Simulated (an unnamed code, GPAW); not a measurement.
**BAs (110), 5 units in an electric field**

Aim: the dipole that a field along the normal induces in BAs (110), 5 units.

Method: unnamed-code plane waves; layer without images along its normal, relaxation of atoms and in-plane cell; PAW set soft_1, in the first sound run; inputs show where later runs differ, in GPAW 26.7.0 and the unnamed code.

Report form: the programs' logs are mostly left out.

### 1. Starting point

The cell holds 10 atoms: 5 B and 5 As. Its edges and angles: a = 3.380 Å, b = 4.780 Å, c = 20.760 Å, α = 90.0°, β = 90.0°, γ = 90.0°. It derives from BAs (zincblende BAs). Vacuum lies along c.

### 2. Relaxing the atoms

The atoms are relaxed first, since the surface dipole, and with it the work function, follows the positions of the outer layers.

Input file input.yaml:

```yaml
crystal:
  lattice:
    - [3.37997041, 0.0, 0.0]
    - [0.0, 4.78, 0.0]
    - [0.0, 0.0, 20.7599408281]
  atoms:
    - { symbol: B, position: [0.5, 0.5, 0.337187859] }
    - { symbol: As, position: [0.0, 0.75, 0.337187859] }
    - { symbol: B, position: [0.0, 0.0, 0.4185939295] }
    - { symbol: As, position: [0.5, 0.25, 0.4185939295] }
    - { symbol: B, position: [0.5, 0.5, 0.5] }
    - { symbol: As, position: [0.0, 0.75, 0.5] }
    - { symbol: B, position: [0.0, 0.0, 0.5814060705] }
    - { symbol: As, position: [0.5, 0.25, 0.5814060705] }
    - { symbol: B, position: [0.5, 0.5, 0.662812141] }
    - { symbol: As, position: [0.0, 0.75, 0.662812141] }
  periodic: [true, true, false]
kpoints:
  mp_grid: { grid: [8, 6, 1] }
hamiltonian:
  xc: pbe
  pseudopotentials: { kind: paw, paw: { folder: soft_1 } }
scf:
  occupations: { method: fermi_dirac, width: 0.05 }
relax:
  f_tol: 0.01
  max_steps: 90
  cell: {}
```

Started as:

```console
$ dft run input.yaml --threads 4 --pin off --max-ram 8192MiB --backend cpu --events-out ev --progress --plain --runs-dir out
```

It took 62 s on 4 threads of AMD EPYC 9R14 (Zen 4), shared host; peak memory 1.5 GiB; 4 min of CPU time.

Step by step:

| step | energy less that of the first step (eV) | largest force component (eV/Å) | volume (Å³) |
| --- | --- | --- | --- |
| 1 | 0.0000 | 1.9335 | 602.95 |
| 2 | -1.1766 | 1.4615 | 606.21 |
| 3 | -1.6002 | 0.6656 | 606.98 |
| 4 | -1.6458 | 0.4610 | 604.49 |
| 5 | -1.6623 | 0.0533 | 607.81 |
| 6 | -1.6627 | 0.0183 | 608.74 |
| 7 | -1.6628 | 0.0158 | 609.25 |
| 8 | -1.6628 | 0.0019 | 609.40 |
| 9* | -1.6636 | 0.0020 | 609.40 |

Relaxation steps marked * repeat the geometry before them on a plane-wave basis chosen anew for their cell, so energy and pressure can jump there.

The run keeps the 4 symmetry operations that it works with, so distortions that break them were not tested.

| cell as run | before | after | change |
| --- | --- | --- | --- |
| a (Å) | 3.380 | 3.371 | -0.3 % |
| b (Å) | 4.780 | 4.844 | +1.3 % |

The atoms that moved most (Å, along periodic axes as changes of fractional coordinates times the final cell, across vacuum about the mean position):

| atom | dx | dy | dz | length |
| --- | --- | --- | --- | --- |
| B1 | 0.000 | 0.223 | 0.369 | 0.431 |
| B9 | 0.000 | 0.223 | -0.369 | 0.431 |
| As10 | 0.000 | 0.017 | 0.188 | 0.189 |
| As2 | 0.000 | 0.017 | -0.188 | 0.189 |
| As8 | 0.000 | -0.097 | 0.018 | 0.099 |
| As4 | 0.000 | -0.097 | -0.018 | 0.099 |
| B7 | 0.000 | -0.078 | 0.025 | 0.082 |
| B3 | 0.000 | -0.078 | -0.025 | 0.082 |

Numbers from this step:

```yaml
free_energy: -25057.5712 eV
smearing_term_ts: 6.16e-4 eV
gap_by_band_count: 0.4116 eV
symmetry_operations: 4
```

The relaxation lowered the energy of the cell by 1.66 eV.

### 3. The slab's potential

With the geometry fixed, the planar mean of the potential gives the vacuum level on each side.

This step: GPAW, PAW setups; slab in vacuum (GPAW 26.7.0).

The cell differs from the one that the last finished run ended in (c 37.320 → 21.137 Å).

Input file run.py:

```python
import json
import numpy as np
from ase import Atoms
from gpaw import GPAW, PW

slab = Atoms(
    ['B', 'As', 'B', 'As', 'B', 'As', 'B', 'As', 'B', 'As'],
    positions=[
        [1.68542, 2.64497, 7.55722],
        [-0.00000, 3.65015, 7.00000],
        [0.00000, -0.07823, 8.85356],
        [1.68542, 1.11395, 8.86026],
        [1.68542, 2.35747, 10.56836],
        [0.00000, 3.56875, 10.56836],
        [0.00000, -0.07823, 12.28317],
        [1.68542, 1.11395, 12.27646],
        [1.68542, 2.64497, 13.57951],
        [-0.00000, 3.65015, 14.13673]],
    cell=[[3.37084, 0.0, 0.0], [0.0, 4.84421, 0.0], [0.0, 0.0, 21.1367]],
    pbc=[True, True, False])

slab.calc = GPAW(mode=PW(500), xc='PBE', kpts={'size': (8, 6, 1), 'gamma': True},
                 occupations={'name': 'fermi-dirac', 'width': 0.05}, nbands='200%',
                 convergence={'density': 1e-05}, maxiter=200,
                 poissonsolver={'dipolelayer': 'xy'},
                 symmetry={'tolerance': 1e-3}, txt='slab.txt')
result = {}
energy = slab.get_potential_energy()
fermi = slab.calc.get_fermi_level()
v = slab.calc.get_electrostatic_potential().mean((0, 1)) - fermi
n = slab.calc.get_pseudo_density().mean((0, 1))
L = slab.cell[2, 2]
z = np.arange(len(v)) * L / len(v)
low, high = slab.positions[:, 2].min(), slab.positions[:, 2].max()
below, above = np.interp([low - 4.8, high + 4.8], z, v)
slopes = [np.interp(x, z, np.gradient(v, z)) for x in (low - 4.8, high + 4.8)]
eps = np.array([[slab.calc.get_eigenvalues(k, s) for k in range(len(slab.calc.get_ibz_k_points()))]
                for s in range(slab.calc.get_number_of_spins())]) - fermi
top, bottom = eps[eps < 0].max(), eps[eps > 0].min()
dipole = slab.get_dipole_moment()[2]
print(f'energy {energy:.4f} eV, Fermi level {fermi:.4f} eV, dipole {dipole:.5f} e A')
print(f'potential 4.8 A off the faces, from the Fermi level: lower {below:.4f} eV, upper {above:.4f} eV')
print(f'slope of the potential there: lower {slopes[0]:.5f}, upper {slopes[1]:.5f} eV/A')
print(f'nearest levels on the mesh: {top:.4f} and {bottom:.4f} eV')
print('magnetic moment', round(slab.get_magnetic_moment(), 3))
result.update(energy=energy, fermi=fermi, dipole=dipole, below=below, above=above, slopes=slopes, edges=[top, bottom],
              z=z.tolist(), v=v.tolist(), n=n.tolist(), positions=slab.positions.tolist(),
              forces=slab.get_forces(apply_constraint=False).tolist(), moments=slab.get_magnetic_moments().tolist())
json.dump(result, open('result.json', 'w'))
```

Started as:

```console
$ OMP_NUM_THREADS=1 OPENBLAS_NUM_THREADS=1 python run.py
```

Numbers from this step:

```
dipole along the normal                    : 4.88e-4 e·Å
levels nearest the Fermi level on the mesh : -0.1777, 0.2337 eV from the Fermi level
upper work function                        : 4.951 eV
lower work function                        : 4.957 eV
upper ionisation energy                    : 5.128 eV
```

Table of electrostatic potential energy of an electron (without an applied field's), less the Fermi level, planar mean by z:

z (Å), electrostatic potential energy of an electron (without an applied field's), less the Fermi level, planar mean (eV) and a bar from the least value:
```
      0.0        5.0 ##############################
      0.5        5.0 ##############################
      1.0        5.0 ##############################
      1.5        5.0 ##############################
      2.0        5.0 ##############################
      2.5        5.0 ##############################
      3.0        5.0 ##############################
      3.5        5.0 ##############################
      4.0        5.0 ##############################
      4.5        4.9 ##############################
      5.0        4.8 ##############################
      5.5        4.5 #############################
      6.0        3.1 ###########################
      6.5       -2.0 ###################
      7.0       -9.8 #######
      7.5       -8.4 #########
      8.0       -3.2 #################
      8.5       -8.6 #########
      9.0      -13.3 ##
      9.5       -3.4 #################
     10.0       -4.4 ################
     10.5      -14.3 
     11.0       -6.9 ############
     11.5       -2.4 ###################
     12.0      -10.4 ######
     12.5      -11.8 ####
     13.0       -3.3 #################
     13.5       -6.9 ############
     14.0      -10.1 #######
     14.5       -4.4 ###############
     15.0        2.2 ##########################
     15.5        4.3 #############################
     16.0        4.8 ##############################
     16.5        4.9 ##############################
     17.0        4.9 ##############################
     17.5        4.9 ##############################
     18.0        5.0 ##############################
     18.5        5.0 ##############################
     19.0        5.0 ##############################
     19.5        5.0 ##############################
     20.0        5.0 ##############################
     20.5        5.0 ##############################
     21.0        5.0 ##############################
```

The pseudo valence density, planar mean oscillates, so the rows of the table below give means over windows of 0.5 Å about each position, cut where the curve ends. Its maxima inside the range that stand out by 2 % of the span (Å: e/Å³): 6.61: 0.202, 7.55: 0.321, 8.30: 0.331, 9.25: 0.313, 10.19: 0.312, 10.95: 0.312, 11.89: 0.313, 12.83: 0.331, 13.59: 0.321, 14.53: 0.202. Its minima: 6.98: 0.170, 7.93: 0.309, 8.87: 0.227, 9.62: 0.290, 10.57: 0.222, 11.51: 0.290, 12.27: 0.227, 13.21: 0.309, 14.15: 0.170.

The pseudo valence density, planar mean by z; means over each step:

z (Å), pseudo valence density, planar mean (e/Å³) and a bar:
```
      3.0      0.000 
      3.5      0.000 
      4.0      0.000 
      4.5      0.001 
      5.0      0.006 #
      5.5      0.023 ##
      6.0      0.080 ########
      6.5      0.178 #################
      7.0      0.201 ###################
      7.5      0.305 #############################
      8.0      0.315 ##############################
      8.5      0.305 #############################
      9.0      0.265 #########################
      9.5      0.302 ############################
     10.0      0.302 ############################
     10.5      0.255 ########################
     11.0      0.299 ############################
     11.5      0.298 ############################
     12.0      0.282 ###########################
     12.5      0.284 ###########################
     13.0      0.319 ##############################
     13.5      0.315 ##############################
     14.0      0.227 #####################
     14.5      0.186 #################
     15.0      0.109 ##########
     15.5      0.033 ###
     16.0      0.008 #
     16.5      0.002 
     17.0      0.000 
     17.5      0.000 
     18.0      0.000
```

Force by atom:

| atom | x (eV/Å) | y (eV/Å) | z (eV/Å) | size |
| --- | --- | --- | --- | --- |
| B1 | 0.0000 | -0.0148 | -0.0046 | 0.0155 |
| As2 | 0.0000 | 0.0430 | -0.0518 | 0.0673 |
| B3 | 0.0000 | -0.0086 | -0.0051 | 0.0099 |
| As4 | 0.0000 | -0.0194 | 0.0105 | 0.0221 |
| B5 | 0.0000 | -0.0063 | 0.0000 | 0.0063 |
| As6 | 0.0000 | 0.0059 | 0.0000 | 0.0059 |
| B7 | 0.0000 | -0.0086 | 0.0051 | 0.0099 |
| As8 | 0.0000 | -0.0194 | -0.0105 | 0.0221 |
| B9 | 0.0000 | -0.0148 | 0.0046 | 0.0155 |
| As10 | 0.0000 | 0.0430 | 0.0518 | 0.0673 |

The layer is gapped, so the Fermi level lies somewhere inside the gap, set by smearing and numerics, and these work functions are no property of the material; the band edges below the vacuum level are. The potential is flat to 1.1e-4 eV/Å where it is read, so the vacuum is wide enough. The geometry is the other program's minimum; here the largest force on a free atom is 0.067 eV/Å.

### 4. In a field

A uniform field along the normal polarises the slab; the atoms stay fixed, so this is the electronic response alone.

Edit run.py of step 3 so:

```diff
@@ -4,2 +4,3 @@
 from gpaw import GPAW, PW
+from gpaw.external import ConstantElectricField
 
@@ -25,2 +26,3 @@
                  poissonsolver={'dipolelayer': 'xy'},
+                 external=ConstantElectricField(-0.2, [0, 0, 1]),
                  symmetry={'tolerance': 1e-3}, txt='slab.txt')
```

Numbers from this step:

| Quantity | Value |
| --- | --- |
| dipole along the normal | -0.1591 e·Å |
| levels nearest the Fermi level on the mesh | -0.1708, 0.2040 eV from the Fermi level |
| potential below the slab, the applied field's own ramp left out | 4.082 eV from the Fermi level |
| potential above the slab, the applied field's own ramp left out | 5.844 eV from the Fermi level |

The electrostatic potential energy of an electron (without an applied field's), less the Fermi level, planar mean oscillates, so the rows of the table below give means over windows of 1.7 Å about each position, cut where the curve ends. Its maxima inside the range that stand out by 2 % of the span (Å: eV): 8.0: -3.55, 9.7: -2.36, 11.4: -2.05, 13.1: -2.61, 19.6: 5.84. Its minima: 7.1: -10.8, 8.9: -15.1, 10.6: -14.8, 12.3: -14.4, 14.1: -9.50.

Electrostatic potential energy of an electron (without an applied field's), less the Fermi level, planar mean against z; means over each step:

| z (Å) | electrostatic potential energy of an electron (without an applied field's), less the Fermi level, planar mean (eV) |
| --- | --- |
| 0.85 | 4.18 |
| 2.55 | 4.08 |
| 4.25 | 4.05 |
| 5.95 | 0.937 |
| 7.65 | -7.44 |
| 9.35 | -7.91 |
| 11.05 | -7.60 |
| 12.75 | -7.74 |
| 14.45 | -3.51 |
| 16.15 | 5.58 |
| 17.85 | 5.84 |
| 19.55 | 5.84 |

Force by atom:

| atom | x (eV/Å) | y (eV/Å) | z (eV/Å) | size |
| --- | --- | --- | --- | --- |
| B1 | 0.0000 | 0.0010 | -0.0003 | 0.0011 |
| As2 | 0.0000 | 0.0532 | -0.0533 | 0.0754 |
| B3 | 0.0000 | -0.0186 | -0.0131 | 0.0227 |
| As4 | 0.0000 | -0.0298 | 0.0143 | 0.0330 |
| B5 | 0.0000 | -0.0066 | -0.0059 | 0.0088 |
| As6 | 0.0000 | 0.0060 | 0.0050 | 0.0079 |
| B7 | 0.0000 | 0.0011 | -0.0027 | 0.0029 |
| As8 | 0.0000 | -0.0084 | -0.0066 | 0.0107 |
| B9 | 0.0000 | -0.0306 | 0.0099 | 0.0322 |
| As10 | 0.0000 | 0.0324 | 0.0527 | 0.0618 |

The dipole is now -0.159 e Å, against 4.9e-4 in the run without a field.

### 5. Field on

Edit run.py of step 4 so:

```diff
@@ -26,3 +26,3 @@
                  poissonsolver={'dipolelayer': 'xy'},
-                 external=ConstantElectricField(-0.2, [0, 0, 1]),
+                 external=ConstantElectricField(-0.1, [0, 0, 1]),
                  symmetry={'tolerance': 1e-3}, txt='slab.txt')
```

Numbers from this step:

```yaml
dipole_along_the_normal: -0.07952 e·Å
levels_nearest_the_fermi_level_on_the_mesh: -0.1759, 0.2209 eV from the Fermi level
potential_below_the_slab_the_applied_field_s_own_ramp_left_out: 4.516 eV from the Fermi level
potential_above_the_slab_the_applied_field_s_own_ramp_left_out: 5.397 eV from the Fermi level
```

Electrostatic potential energy of an electron (without an applied field's), less the Fermi level, planar mean against z:

| z (Å) | electrostatic potential energy of an electron (without an applied field's), less the Fermi level, planar mean (eV) |
| --- | --- |
| 0.0 | 4.96 |
| 0.5 | 4.52 |
| 1.0 | 4.52 |
| 1.5 | 4.52 |
| 2.0 | 4.52 |
| 2.5 | 4.52 |
| 3.0 | 4.52 |
| 3.5 | 4.51 |
| 4.0 | 4.51 |
| 4.5 | 4.49 |
| 5.0 | 4.41 |
| 5.5 | 4.07 |
| 6.0 | 2.67 |
| 6.5 | -2.35 |
| 7.0 | -10.1 |
| 7.5 | -8.70 |
| 8.0 | -3.40 |
| 8.5 | -8.83 |
| 9.0 | -13.4 |
| 9.5 | -3.53 |
| 10.0 | -4.41 |
| 10.5 | -14.3 |
| 11.0 | -6.85 |
| 11.5 | -2.29 |
| 12.0 | -10.2 |
| 12.5 | -11.6 |
| 13.0 | -3.10 |
| 13.5 | -6.66 |
| 14.0 | -9.81 |
| 14.5 | -4.04 |
| 15.0 | 2.64 |
| 15.5 | 4.69 |
| 16.0 | 5.22 |
| 16.5 | 5.35 |
| 17.0 | 5.39 |
| 17.5 | 5.39 |
| 18.0 | 5.40 |
| 18.5 | 5.40 |
| 19.0 | 5.40 |
| 19.5 | 5.40 |
| 20.0 | 5.40 |
| 20.5 | 5.40 |
| 21.0 | 5.13 |

Force by atom:

| atom | x (eV/Å) | y (eV/Å) | z (eV/Å) | size |
| --- | --- | --- | --- | --- |
| B1 | 0.0000 | -0.0067 | -0.0024 | 0.0071 |
| As2 | 0.0000 | 0.0481 | -0.0522 | 0.0710 |
| B3 | 0.0000 | -0.0135 | -0.0091 | 0.0163 |
| As4 | 0.0000 | -0.0247 | 0.0125 | 0.0277 |
| B5 | 0.0000 | -0.0064 | -0.0029 | 0.0071 |
| As6 | 0.0000 | 0.0059 | 0.0025 | 0.0064 |
| B7 | 0.0000 | -0.0036 | 0.0012 | 0.0038 |
| As8 | 0.0000 | -0.0139 | -0.0086 | 0.0164 |
| B9 | 0.0000 | -0.0227 | 0.0071 | 0.0237 |
| As10 | 0.0000 | 0.0376 | 0.0518 | 0.0641 |

The dipole is now -0.0795 e Å, against 4.9e-4 in the run without a field.

### 6. Field on

Edit run.py of step 5 so:

```diff
@@ -26,3 +26,3 @@
                  poissonsolver={'dipolelayer': 'xy'},
-                 external=ConstantElectricField(-0.1, [0, 0, 1]),
+                 external=ConstantElectricField(-0.05, [0, 0, 1]),
                  symmetry={'tolerance': 1e-3}, txt='slab.txt')
```

Electrostatic potential energy of an electron (without an applied field's), less the Fermi level, planar mean against z:

| z (Å) | electrostatic potential energy of an electron (without an applied field's), less the Fermi level, planar mean (eV) |
| --- | --- |
| 0.0 | 4.95 |
| 0.5 | 4.73 |
| 1.0 | 4.73 |
| 1.5 | 4.73 |
| 2.0 | 4.73 |
| 2.5 | 4.73 |
| 3.0 | 4.73 |
| 3.5 | 4.73 |
| 4.0 | 4.73 |
| 4.5 | 4.71 |
| 5.0 | 4.62 |
| 5.5 | 4.28 |
| 6.0 | 2.87 |
| 6.5 | -2.17 |
| 7.0 | -9.96 |
| 7.5 | -8.56 |
| 8.0 | -3.29 |
| 8.5 | -8.74 |
| 9.0 | -13.4 |
| 9.5 | -3.48 |
| 10.0 | -4.39 |
| 10.5 | -14.3 |
| 11.0 | -6.87 |
| 11.5 | -2.34 |
| 12.0 | -10.3 |
| 12.5 | -11.7 |
| 13.0 | -3.22 |
| 13.5 | -6.80 |
| 14.0 | -9.97 |
| 14.5 | -4.22 |
| 15.0 | 2.44 |
| 15.5 | 4.48 |
| 16.0 | 5.00 |
| 16.5 | 5.13 |
| 17.0 | 5.16 |
| 17.5 | 5.17 |
| 18.0 | 5.17 |
| 18.5 | 5.17 |
| 19.0 | 5.17 |
| 19.5 | 5.18 |
| 20.0 | 5.18 |
| 20.5 | 5.17 |
| 21.0 | 5.04 |

### 7. In a field

Edit run.py of step 6 so:

```diff
@@ -26,3 +26,3 @@
                  poissonsolver={'dipolelayer': 'xy'},
-                 external=ConstantElectricField(-0.05, [0, 0, 1]),
+                 external=ConstantElectricField(0.05, [0, 0, 1]),
                  symmetry={'tolerance': 1e-3}, txt='slab.txt')
```

The electrostatic potential energy of an electron (without an applied field's), less the Fermi level, planar mean by z:

| z (Å) | electrostatic potential energy of an electron (without an applied field's), less the Fermi level, planar mean (eV) |
| --- | --- |
| 0.0 | 4.95 |
| 0.5 | 5.18 |
| 1.0 | 5.18 |
| 1.5 | 5.18 |
| 2.0 | 5.17 |
| 2.5 | 5.17 |
| 3.0 | 5.17 |
| 3.5 | 5.17 |
| 4.0 | 5.17 |
| 4.5 | 5.15 |
| 5.0 | 5.06 |
| 5.5 | 4.70 |
| 6.0 | 3.28 |
| 6.5 | -1.79 |
| 7.0 | -9.63 |
| 7.5 | -8.27 |
| 8.0 | -3.05 |
| 8.5 | -8.55 |
| 9.0 | -13.2 |
| 9.5 | -3.38 |
| 10.0 | -4.33 |
| 10.5 | -14.3 |
| 11.0 | -6.91 |
| 11.5 | -2.43 |
| 12.0 | -10.4 |
| 12.5 | -11.9 |
| 13.0 | -3.44 |
| 13.5 | -7.07 |
| 14.0 | -10.3 |
| 14.5 | -4.58 |
| 15.0 | 2.04 |
| 15.5 | 4.06 |
| 16.0 | 4.57 |
| 16.5 | 4.69 |
| 17.0 | 4.72 |
| 17.5 | 4.73 |
| 18.0 | 4.73 |
| 18.5 | 4.73 |
| 19.0 | 4.73 |
| 19.5 | 4.73 |
| 20.0 | 4.73 |
| 20.5 | 4.73 |
| 21.0 | 4.87 |

### 8. In a field

Edit run.py of step 7 so:

```diff
@@ -26,3 +26,3 @@
                  poissonsolver={'dipolelayer': 'xy'},
-                 external=ConstantElectricField(0.05, [0, 0, 1]),
+                 external=ConstantElectricField(0.1, [0, 0, 1]),
                  symmetry={'tolerance': 1e-3}, txt='slab.txt')
```

The dipole is now 0.0795 e Å, against 4.9e-4 in the run without a field.

[end of part 1 of 2]

[Logs are printed without paths, hosts, clocks, repeated set-up lines and the standing remarks that a program may print on its own settings, such as how far it seeks lower states.]

[Hosts, paths, dates, database ids (printed as entryN), source tags and the programs' standing remarks are cut or masked in the printed files.]
